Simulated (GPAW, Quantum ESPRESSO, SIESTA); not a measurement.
# rocksalt HfN: electronic free energy of the static lattice less the lowest against volume, fitted and tested on a withheld row

System: rocksalt HfN, 1 Hf and 1 N in the cell, space group Fm-3m.

Method: Kohn-Sham DFT, PBE, GBRV 1.5 ultrasoft pseudopotentials, plane waves (Quantum ESPRESSO 7.5). Settings shared by all rows: setting pp gbrv-pbe-1.5, setting xc PBE, setting ecut 50, setting ecutrho 300, setting stress on, setting alpha 0.3, setting mix plain, setting width 0.1, setting sym 1, setting ε 1.00e-8, setting k (12, 12, 12), 12×12×12 k-mesh.

Each row is one run; the cell is scaled evenly and the fractional positions agree within 0.0002.

The table, with one value held back (times on 2 MPI ranks of Arm Neoverse V2, shared host):

| volume (Å³/atom) | electronic free energy of the static lattice less the lowest (meV/atom) | time |
| --- | --- | --- |
| 10.761 | 76.90 | 8.7 s |
| 10.995 | 42.38 | 8.7 s |
| 11.229 | 18.75 | 8.8 s |
| 11.463 | ? | 9.4 s |
| 11.697 | 0.00 | 9.5 s |
| 11.931 | 2.83 | 9.6 s |
| 12.165 | 12.86 | 9.7 s |
| 12.399 | 29.16 | 9.8 s |
| 12.633 | 51.21 | 10 s |

Fit the rows given and predict the electronic free energy of the static lattice less the lowest at volume = 11.463 Å³/atom.

**Law.** Energy against volume follows the Birch–Murnaghan form, which is a polynomial in the Eulerian strain: third order, a cubic in t = (V/11.697)^(−2/3) − 1. In symbols, E = c0 + c1 t + c2 t² + c3 t³, with electronic free energy of the static lattice less the lowest in meV/atom.

**Fit.** Least squares on 8 rows gives c0 = -0.025383, c1 = 68.4545, c2 = 22071.2 and c3 = 4592.86.

```csv
volume (Å³/atom),t,computed,fit,computed − fit
10.761,0.057177,76.90,76.904,-0.004
10.995,0.042124,42.38,42.366,0.014
11.229,0.027596,18.75,18.768,-0.018
11.697,0,0.00,-0.025,0.025
11.931,-0.013118,2.83,2.864,-0.034
12.165,-0.025815,12.86,12.837,0.023
12.399,-0.03811,29.16,29.168,-0.008
12.633,-0.050025,51.21,51.209,0.001
```

The slope vanishes at t = -0.001552, so the minimum lies at V = 11.697 × (1 + t)^(−3/2) = 11.72 Å³/atom. There B = V d²E/dV² = (4/9)(1 + t)² (d²E/dt²) / V = 267 GPa.

**Prediction.** At volume = 11.463 Å³/atom, t = 0.013563, so the law predicts 4.975 meV/atom. The computed value is 5.00 meV/atom, 0.025 above the prediction. The row lies between fitted rows, so this is an interpolation. The miss is 1.3 times the rms residual of the fit, 0.019.

[Logs are printed without paths, hosts, clocks, repeated set-up lines and the standing remarks that a program may print on its own settings, such as how far it seeks lower states.]

[Hosts, paths, dates, database ids (printed as entryN), source tags and the programs' standing remarks are cut or masked in the printed files.]
